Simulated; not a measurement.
**WSi2As4 bilayer (AB) in a perpendicular field**

Wanted: the out-of-plane response of the WSi2As4 bilayer (AB). A positive field points along +c.

Main program and level: unnamed code; plane-wave DFT, PBE-D3(BJ), built-in PAW, in the first sound run; inputs show where later runs differ.

This is a report of a sequence of runs, with most program output left out.

### 1. Starting point

The cell holds 14 atoms: 8 As, 4 Si and 2 W. Its edges and angles: a = 3.630 Å, b = 3.630 Å, c = 73.610 Å, α = 90.0°, β = 90.0°, γ = 120.0°. Regions: layer 1: WSi2As4, 7 atoms (4 As, 2 Si and 1 W); layer 2: WSi2As4, 7 atoms (4 As, 2 Si and 1 W). Vacuum lies along c.

### 2. Relaxing the slab

The starting cell is a guess, so the in-plane lattice and the atoms are relaxed first, with the slab cut off from its images along the normal.

input.yaml reads:

```yaml
crystal:
  lattice:
    - [3.63, 0.0, 0.0]
    - [-1.815, 3.1436722157, 0.0]
    - [0.0, 0.0, 73.6102298229]
  atoms:
    - { symbol: As, position: [0.0, 0.0, 0.3552495361] }
    - { symbol: Si, position: [0.3333333333, 0.6666666667, 0.365600966] }
    - { symbol: As, position: [0.3333333333, 0.6666666667, 0.3958956683] }
    - { symbol: W, position: [0.0, 0.0, 0.4174359668] }
    - { symbol: As, position: [0.3333333333, 0.6666666667, 0.4389762654] }
    - { symbol: Si, position: [0.3333333333, 0.6666666667, 0.4692709677] }
    - { symbol: As, position: [0.0, 0.0, 0.4796223975] }
    - { symbol: As, position: [0.3333333333, 0.6666666667, 0.5203776025] }
    - { symbol: Si, position: [0.6666666667, 0.3333333333, 0.5307290323] }
    - { symbol: As, position: [0.6666666667, 0.3333333333, 0.5610237346] }
    - { symbol: W, position: [0.3333333333, 0.6666666667, 0.5825640332] }
    - { symbol: As, position: [0.6666666667, 0.3333333333, 0.6041043317] }
    - { symbol: Si, position: [0.6666666667, 0.3333333333, 0.634399034] }
    - { symbol: As, position: [0.3333333333, 0.6666666667, 0.6447504639] }
  periodic: [true, true, false]
kpoints:
  mp_grid: { grid: [12, 12, 1] }
hamiltonian:
  xc: pbe
  dispersion: d3bj
scf:
  occupations: { method: fermi_dirac, width: 0.05 }
  convergence: { dr2_threshold: 1.0e-09 }
relax:
  f_tol: 0.004
  max_steps: 90
  cell: {}
output:
  write_potential: true
  write_density: true
  volumetric_format: npy
```

Command:

```bash
> dft run input.yaml --threads 4 --pin off --max-ram 12288MiB --backend cpu --events-out ev --progress --plain --runs-dir out
```

The job ended after 12 min (4 threads of Arm Neoverse V1, shared host; peak memory 2.6 GiB).

Relaxation path:

| step | energy less that of the first step (eV) | largest force component (eV/Å) | volume (Å³) |
| --- | --- | --- | --- |
| 1 | 0.0000 | 3.0963 | 840.01 |
| 2 | -2.4478 | 1.4519 | 817.73 |
| 3 | -2.8286 | 0.2264 | 811.58 |
| 4 | -2.9782 | 0.1840 | 814.79 |
| 5 | -3.0195 | 0.1409 | 809.45 |
| 6 | -3.0231 | 0.1978 | 811.50 |
| 7 | -3.0282 | 0.0074 | 809.10 |
| 8 | -3.0282 | 0.0009 | 809.22 |
| 9* | -3.0267 | 0.0008 | 809.22 |

Relaxation steps marked * repeat the geometry before them on a plane-wave basis chosen anew for their cell, so energy and pressure can jump there.

Forces are held to the 6 operations that the run works with; a distortion that breaks them can't arise in this run.

| cell as run | before | after | change |
| --- | --- | --- | --- |
| a (Å) | 3.630 | 3.563 | -1.8 % |
| b (Å) | 3.630 | 3.563 | -1.8 % |

The atoms that moved most (Å, along periodic axes as changes of fractional coordinates times the final cell, across vacuum about the mean position):

| atom | dx | dy | dz | length |
| --- | --- | --- | --- | --- |
| As1 | 0.000 | 0.000 | -0.823 | 0.823 |
| As14 | 0.000 | 0.000 | 0.823 | 0.823 |
| As10 | 0.000 | 0.000 | 0.509 | 0.509 |
| As5 | 0.000 | 0.000 | -0.509 | 0.509 |
| Si2 | 0.000 | 0.000 | -0.457 | 0.457 |
| Si13 | 0.000 | 0.000 | 0.457 | 0.457 |
| W4 | 0.000 | 0.000 | -0.427 | 0.427 |
| W11 | 0.000 | 0.000 | 0.427 | 0.427 |

The relaxed structure:

```cif
data_structure
_symmetry_space_group_name_H-M 'P 1'
_symmetry_Int_Tables_number 1
_cell_length_a 3.5629
_cell_length_b 3.5629
_cell_length_c 73.6102
_cell_angle_alpha 90.000
_cell_angle_beta 90.000
_cell_angle_gamma 120.000
_cell_volume 809.22
loop_
_atom_site_label
_atom_site_type_symbol
_atom_site_fract_x
_atom_site_fract_y
_atom_site_fract_z
_atom_site_occupancy
As1 As 0.00000 0.00000 0.34407 1
Si2 Si 0.33333 0.66667 0.35939 1
As3 As 0.33333 0.66667 0.39122 1
W4 W 0.00000 0.00000 0.41164 1
As5 As 0.33333 0.66667 0.43206 1
Si6 Si 0.33333 0.66667 0.46386 1
As7 As 0.00000 0.00000 0.47918 1
As8 As 0.33333 0.66667 0.52085 1
Si9 Si 0.66667 0.33333 0.53614 1
As10 As 0.66667 0.33333 0.56794 1
W11 W 0.33333 0.66667 0.58836 1
As12 As 0.66667 0.33333 0.60877 1
Si13 Si 0.66667 0.33333 0.64061 1
As14 As 0.33333 0.66667 0.65593 1
```

The lattice constant a goes from 3.630 to 3.563 Å.

### 3. Atoms held, field 0, start network

A sawtooth potential applies the field, turning back in the middle of the vacuum. With the dipole correction the typed value is the field outside the slab. The induced dipole is small, so the SCF threshold is tight.

The cell differs from the one that the last finished run ended in (c 73.610 → 40.956 Å).

input.yaml reads:

```yaml
crystal:
  lattice:
    - [3.5628687929, 0.0, 0.0]
    - [-1.7814343964, 3.085534885, 0.0]
    - [0.0, 0.0, 40.9561138192]
  atoms:
    - { symbol: As, position: [0.0, 0.0, 0.2197474116] }
    - { symbol: Si, position: [0.3333333333, 0.6666666667, 0.2472853569] }
    - { symbol: As, position: [0.3333333333, 0.6666666667, 0.3044979878] }
    - { symbol: W, position: [0.0, 0.0, 0.3411877792] }
    - { symbol: As, position: [0.3333333333, 0.6666666667, 0.3778949642] }
    - { symbol: Si, position: [0.3333333333, 0.6666666667, 0.435041977] }
    - { symbol: As, position: [0.0, 0.0, 0.4625788641] }
    - { symbol: As, position: [0.3333333333, 0.6666666667, 0.5374698517] }
    - { symbol: Si, position: [0.6666666667, 0.3333333333, 0.5649579448] }
    - { symbol: As, position: [0.6666666667, 0.3333333333, 0.6221206396] }
    - { symbol: W, position: [0.3333333333, 0.6666666667, 0.6588106685] }
    - { symbol: As, position: [0.6666666667, 0.3333333333, 0.695501586] }
    - { symbol: Si, position: [0.6666666667, 0.3333333333, 0.7527142561] }
    - { symbol: As, position: [0.3333333333, 0.6666666667, 0.7802525884] }
kpoints:
  mp_grid: { grid: [18, 18, 1] }
  band_path:
    path: [[0, 0, 0], [0.5, 0, 0], [0.33333333, 0.33333333, 0], [0, 0, 0]]
    npoints: 16
hamiltonian:
  xc: pbe
  dispersion: d3bj
scf:
  occupations: { method: fermi_dirac, width: 0.05 }
  convergence: { dr2_threshold: 1.0e-10 }
efield:
  axis: 3
  dipole_correction: true
  ramp_position: 0.97
  ramp_width: 0.06
  amplitude: 0
output:
  dos: { projected: true, e_range: [-6, 5] }
  bader: true
  write_potential: true
  write_density: true
  volumetric_format: npy
  elf: true
```

It took 2.9 min on 4 threads; peak memory 2.6 GiB; 12 min of CPU time.

This step gave:

```
dipole along the normal            : -0.002215 e·Å
gap along the path                 : 0.7000 eV
smallest direct gap along the path : 0.7490 eV
step between the vacuum levels     : 0.03646 eV
ionisation energy, upper face      : 4.730 eV
electron affinity, upper face      : 4.030 eV
ionisation energy, lower face      : 4.693 eV
gap, the smaller of path and mesh  : 0.7000 eV
```

Running mean over a fixed 2.7 Å (it still follows the layers) of the planar mean; the ramp of the sawtooth is left out. The electron's electrostatic potential energy less the Fermi level by z:

z (Å), electron's electrostatic potential energy less the Fermi level (eV) and a bar from the least value:
```
        4       4.36 ##############################
        5       4.36 ##############################
        6       4.31 ##############################
        7       3.43 ############################
        8       0.58 #####################
        9      -4.48 #########
       10      -5.48 #######
       11      -4.08 ##########
       12      -2.28 ##############
       13      -6.76 ####
       14      -8.40 
       15      -6.53 ####
       16      -2.23 ##############
       17      -4.25 ##########
       18      -5.59 #######
       19      -4.30 ##########
       20      -0.12 ###################
       21      -0.17 ###################
       22      -4.47 #########
       23      -5.49 #######
       24      -4.10 ##########
       25      -2.24 ##############
       26      -6.69 ####
       27      -8.37 
       28      -6.54 ####
       29      -2.18 ###############
       30      -4.18 ##########
       31      -5.51 #######
       32      -4.25 ##########
       33       0.79 ######################
       34       3.57 ############################
       35       4.35 ##############################
       36       4.40 ##############################
       37       4.40 ##############################
```

The density of states has structure finer than the step of the table below, so its rows give means over 0.25 eV, whole bins alone (the curve runs from -6 to 2.35 eV). Peaks (eV: height): -4.950: 23.4, -2.990: 14.6, -2.530: 18.2, -2.390: 16.1, -2.250: 14.8, -1.750: 15.0, 1.330: 15.3.

Density of states against energy, zero at the Fermi level of the run, which the smearing sets inside the gap; means over each step:

energy (eV), density of states (states/eV a cell) and a bar:
```
    -5.75        5.0 ###########
    -5.50        8.5 ###################
    -5.25        8.0 ##################
    -5.00        9.0 ####################
    -4.75        7.6 #################
    -4.50        5.8 #############
    -4.25        6.4 ##############
    -4.00        6.1 ##############
    -3.75        7.8 #################
    -3.50        8.9 ####################
    -3.25        8.4 ###################
    -3.00       12.2 ###########################
    -2.75       11.4 #########################
    -2.50       13.6 ##############################
    -2.25       11.4 #########################
    -2.00       11.6 ##########################
    -1.75       11.3 #########################
    -1.50        5.1 ###########
    -1.25        7.8 #################
    -1.00        6.8 ###############
    -0.75        3.0 #######
    -0.50        1.3 ###
    -0.25        0.1 
     0.00        0.0 
     0.25        0.0 
     0.50        2.5 ######
     0.75        4.3 #########
     1.00        5.6 ############
     1.25       11.5 #########################
     1.50       10.5 #######################
     1.75       10.0 ######################
     2.00       10.9 ########################
```

Projected DOS per atom over height of the atomic layer and energy from the Fermi level. Layers: As Si As W As Si As As Si As W As Si As from below.

Ten even steps from '0' (0.00 states/eV) to '9' (2.40 states/eV), each cell a mean:
```
23242222325232
22261222216222
22191211219122
11050111105011
00030100103000
00000000000000
00000000000000
00010000001000
00050000006000
10171011016101
20242133124212
31463133136413
51353133145315
42343233224324
32232243223223
21222132122212
11121122112111
11121122112111
11121111122211
11323111132311
12323222232321
00111000011100
```
Columns: height of the atomic layer (Å) from 9 to 32.0 (not evenly spaced); rows upwards: energy from the Fermi level (eV) from -5.96 to 2.32.

The electronic bands at the labelled points (eV, zero at the Fermi level of the run, which the smearing sets inside the gap):

| point | band 79 | band 80 | band 81 | band 82 | band 83 | band 84 | band 85 | band 86 |
| --- | --- | --- | --- | --- | --- | --- | --- | --- |
| Γ | -0.89 | -0.89 | -0.78 | -0.33 | 2.32 | 2.36 | 2.36 | 2.36 |
| halfway | -1.88 | -1.64 | -1.18 | -1.13 | 1.06 | 1.30 | 1.37 | 1.65 |
| M | -1.71 | -1.68 | -1.06 | -1.02 | 0.81 | 0.90 | 1.07 | 1.11 |
| halfway | -1.94 | -1.78 | -0.89 | -0.85 | 0.64 | 0.72 | 1.03 | 1.09 |
| K | -1.57 | -1.54 | -0.43 | -0.38 | 0.37 | 0.40 | 0.68 | 0.77 |
| halfway | -1.79 | -1.63 | -1.20 | -1.16 | 1.31 | 1.40 | 1.56 | 1.62 |
| Γ | -0.89 | -0.89 | -0.78 | -0.33 | 2.32 | 2.36 | 2.36 | 2.36 |

Electrostatic potential energy in the ca plane at fractional y = 0.667, with atoms of Si and As and W within 0.2 Å of it. With pseudopotentials it is smooth inside the atoms' cores, unlike the true potential.

Values in eV, 5 rows by 16 columns, each cell a mean:
```
 10   9   8   1   2   7   8   6  -3   0   7   8   6   0   3   8
 10   9   9   4   1   3   6   2   0   1   2   6   2   1   5   8
 10   9   9   6 -20 -22  -4  -3  -1  -3  -3  -3 -29 -11   7   7
 10   9   9   6 -28 -31  -5   4  -2  -4   4  -6 -38 -18   7   6
 10   9   9   5  -4  -4   2  -5   1   0  -5   3  -7  -1   6   8
```
Columns run along c (16.0 Å, from fractional 0.13 to 0.52 of the cell; values clipped at the 3rd and 97th percentile), rows up along a (3.6 Å). Atoms in or near the plane, at fractional coordinates: Si at (0.25, 0.33), As at (0.30, 0.33), As at (0.38, 0.33), Si at (0.44, 0.33).

Valence density in the ca plane at fractional y = 0.667, with atoms of Si and As and W within 0.2 Å of it. It is the smooth field of the valence electrons, not physical close to the nuclei.

Ten steps, logarithmic in the rise over the least value, from '0' (0 e/Å³) to '9' (25 e/Å³), each cell a mean:
```
00000000000000000001111110000011112211110000
00000000000000000001111110000001112211100000
00000000000000000001111110000111111111111000
00000000000000000000112211111222211112222111
00000000000000000000012111222576321124664222
00000000000000000000011001223799521126996322
00000000000000000000011111223688421125885322
00000000000000000000112211112344211123443211
00000000000000000000111111001112111112211101
```
Columns run along c (16.0 Å, from fractional 0.04 to 0.43 of the cell), rows up along a (3.6 Å). Atoms in or near the plane, at fractional coordinates: Si at (0.25, 0.33), As at (0.30, 0.33), As at (0.38, 0.33).

ELF in the ca plane at fractional y = 0.667, with atoms of Si and As and W within 0.2 Å of it. It is the smooth field of the valence electrons, not physical close to the nuclei.

Values, 5 rows by 16 columns, each cell a mean:
```
0.00 0.09 0.53 0.63 0.54 0.25 0.12 0.31 0.19 0.20 0.30 0.09 0.34 0.56 0.61 0.11
0.00 0.05 0.36 0.57 0.68 0.44 0.33 0.55 0.28 0.36 0.53 0.30 0.53 0.66 0.48 0.16
0.00 0.01 0.05 0.26 0.55 0.57 0.67 0.44 0.41 0.48 0.43 0.73 0.50 0.54 0.15 0.44
0.00 0.00 0.02 0.18 0.39 0.57 0.68 0.30 0.38 0.43 0.29 0.78 0.46 0.39 0.10 0.51
0.00 0.02 0.20 0.46 0.73 0.55 0.52 0.63 0.37 0.47 0.61 0.51 0.60 0.69 0.34 0.26
```
Columns run along c (16.0 Å, from fractional 0.13 to 0.52 of the cell), rows up along a (3.6 Å). Atoms in or near the plane, at fractional coordinates: Si at (0.25, 0.33), As at (0.30, 0.33), As at (0.38, 0.33), Si at (0.44, 0.33).

The gap is 0.70 eV, with the valence edge 4.73 eV and the conduction edge 4.03 eV under the upper vacuum level. Spin-orbit coupling, left out in this run, matters for the bands of elements this heavy.

### 4. Single point, field 0.1 V/Å

input.yaml, as its differences from that of step 3:

```diff
@@ -36,6 +36,4 @@
   ramp_width: 0.06
-  amplitude: 0
+  amplitude: 0.1
 output:
-  dos: { projected: true, e_range: [-6, 5] }
-  bader: true
   write_potential: true
@@ -43,2 +41 @@
   volumetric_format: npy
-  elf: true
```

Run time: 2.3 min. Hardware: 4 threads; peak memory 2.2 GiB; 9.2 min of CPU time.

The dipole is 0.143 e·Å, 0.145 e·Å from its value without field, and the gap 0.642 eV.

### 5. Atoms held, field -0.1 V/Å

input.yaml, as its differences from that of step 4:

```diff
@@ -36,3 +36,3 @@
   ramp_width: 0.06
-  amplitude: 0.1
+  amplitude: -0.1
 output:
```

It took 2.3 min on 4 threads; peak memory 2.2 GiB.

The dipole is -0.148 e·Å, -0.145 e·Å from its value without field, and the gap 0.682 eV.

### 6. Atoms held, field 0.5 V/Å

input.yaml, as its differences from that of step 5:

```diff
@@ -34,5 +34,5 @@
   dipole_correction: true
-  ramp_position: 0.97
-  ramp_width: 0.06
-  amplitude: -0.1
+  ramp_position: 0.933
+  ramp_width: 0.134
+  amplitude: 0.5
 output:
```

Run time: 2.8 min. Hardware: 4 threads; peak memory 2.3 GiB; 11 min of CPU time.

The dipole is 0.728 e·Å, 0.730 e·Å from its value without field, and the gap 0.277 eV.

### 7. Single point, field -0.3 V/Å

input.yaml, as its differences from that of step 6:

```diff
@@ -34,6 +34,8 @@
   dipole_correction: true
-  ramp_position: 0.933
-  ramp_width: 0.134
-  amplitude: 0.5
+  ramp_position: 0.97
+  ramp_width: 0.06
+  amplitude: -0.3
 output:
+  dos: { projected: true, e_range: [-6, 5] }
+  bader: true
   write_potential: true
@@ -41 +43,2 @@
   volumetric_format: npy
+  elf: true
```

Elapsed: 3.2 min, on 4 threads; peak memory 2.5 GiB.

The dipole is -0.439 e·Å, -0.437 e·Å from its value without field, and the gap 0.528 eV.

### 8. Response, atoms held

This step: plane-wave DFT, PBE-D3(BJ), built-in PAW; response to a field along the normal, atoms held.

The dipoles give the slope, and the difference of two potentials shows where the field is screened.

Numbers from this step:

```yaml
equivalent_conductor_thickness_p_eps_0ae: 23.95 Å
distance_between_the_outer_atoms: 22.96 Å
```

Dipole of the cell against applied field:

| applied field (V/Å) | dipole of the cell (e·Å) |
| --- | --- |
| -0.300 | -0.439 |
| -0.100 | -0.148 |
| 0.000 | -0.00221 |
| 0.100 | 0.143 |
| 0.500 | 0.728 |

Local field over the applied field, running mean. From the potentials at -0.1 and 0.1 V/Å; running mean over 2.5 Å. Local field over applied field against z:

| z (Å) | local field over applied field |
| --- | --- |
| 5 | 0.994 |
| 6 | 0.952 |
| 7 | 0.761 |
| 8 | 0.413 |
| 9 | 0.110 |
| 10 | 0.0539 |
| 11 | 0.0800 |
| 12 | 0.0674 |
| 13 | 0.0441 |
| 14 | 0.0320 |
| 15 | 0.0430 |
| 16 | 0.0653 |
| 17 | 0.0720 |
| 18 | 0.0458 |
| 19 | 0.0800 |
| 20 | 0.194 |
| 21 | 0.191 |
| 22 | 0.0762 |
| 23 | 0.0481 |
| 24 | 0.0742 |
| 25 | 0.0635 |
| 26 | 0.0419 |
| 27 | 0.0318 |
| 28 | 0.0448 |
| 29 | 0.0695 |
| 30 | 0.0787 |
| 31 | 0.0536 |
| 32 | 0.118 |
| 33 | 0.429 |
| 34 | 0.774 |
| 35 | 0.956 |
| 36 | 0.994 |

The induced electron density oscillates, so the rows of the table below give means over windows of 1 Å about each position, cut where the curve ends. Its maxima inside the range that stand out by 2 % of the span (Å: e/Å³ per V/Å): 8.0: 0.00357, 11.1: 5.2e-4, 12.4: 7.5e-4, 14.8: 3.0e-4, 16.2: 8.9e-5, 17.8: 0.00129, 21.0: 0.00171, 24.2: 4.6e-4, 25.3: 6.8e-4, 27.7: 3.8e-4, 29.2: 1.0e-4, 30.7: 0.00148. Its minima: 10.2: -0.00148, 11.8: -9.8e-5, 13.2: -3.8e-4, 15.6: -7.2e-4, 16.8: -4.3e-4, 19.9: -0.00171, 23.2: -0.00129, 24.7: -7.6e-5, 26.2: -2.8e-4, 28.6: -7.5e-4, 29.9: -5.2e-4, 33.0: -0.00357.

Electrons, planar mean, per unit field. The induced electron density by z; means over each step:

z (Å), induced electron density (e/Å³ per V/Å) and a bar from the least value:
```
        5    0.00003 ###############
        6    0.00027 ################
        7    0.00153 #######################
        8    0.00297 ##############################
        9    0.00079 ###################
       10   -0.00070 ############
       11    0.00016 ################
       12    0.00031 #################
       13   -0.00007 ###############
       14    0.00003 ###############
       15    0.00001 ###############
       16   -0.00026 ##############
       17   -0.00007 ###############
       18    0.00059 ##################
       19   -0.00070 ############
       20   -0.00119 #########
       21    0.00124 #####################
       22    0.00065 ##################
       23   -0.00064 ############
       24    0.00013 ################
       25    0.00027 ################
       26   -0.00003 ###############
       27   -0.00002 ###############
       28    0.00003 ###############
       29   -0.00029 ##############
       30   -0.00011 ###############
       31    0.00063 ##################
       32   -0.00083 ###########
       33   -0.00302 
       34   -0.00144 ########
       35   -0.00025 ##############
       36   -0.00003 ###############
```

The smaller of the gaps on the path and on the k-mesh, counted as 0 under 0.03 eV. Table of gap by applied field:

| applied field (V/Å) | gap (eV) |
| --- | --- |
| -0.300 | 0.528 |
| -0.100 | 0.682 |
| 0.000 | 0.7 |
| 0.100 | 0.642 |
| 0.500 | 0.277 |

By hand: between -0.1 and 0.1 V/Å the dipole changes by 0.2910 e·Å, a slope of 1.455 e·Å²/V. A perfect conductor of thickness t has p = ε₀AEt, so t = 180.95 × 1.455 / 10.993 = 23.95 Å (e/ε₀ = 180.95 V·Å, A in Å²).

The induced dipole is that of a conductor 23.95 Å thick.

(Part 1 of 2 ends here.)

[Logs are printed without paths, hosts, clocks, repeated set-up lines and the standing remarks that a program may print on its own settings, such as how far it seeks lower states.]

[Hosts, paths, dates, database ids (printed as entryN), source tags and the programs' standing remarks are cut or masked in the printed files.]

[Maps of the electrostatic potential energy from the program leave out the sawtooth potential of an applied field or a dipole correction, so their vacuum need not be flat; planar profiles and work functions include it.]

[The density of states shown here was stored with 400 of the rows of the run's finer table, so its peaks can read low, often by over a quarter, or be missed, and its means over a window can be off by a tenth or more.]
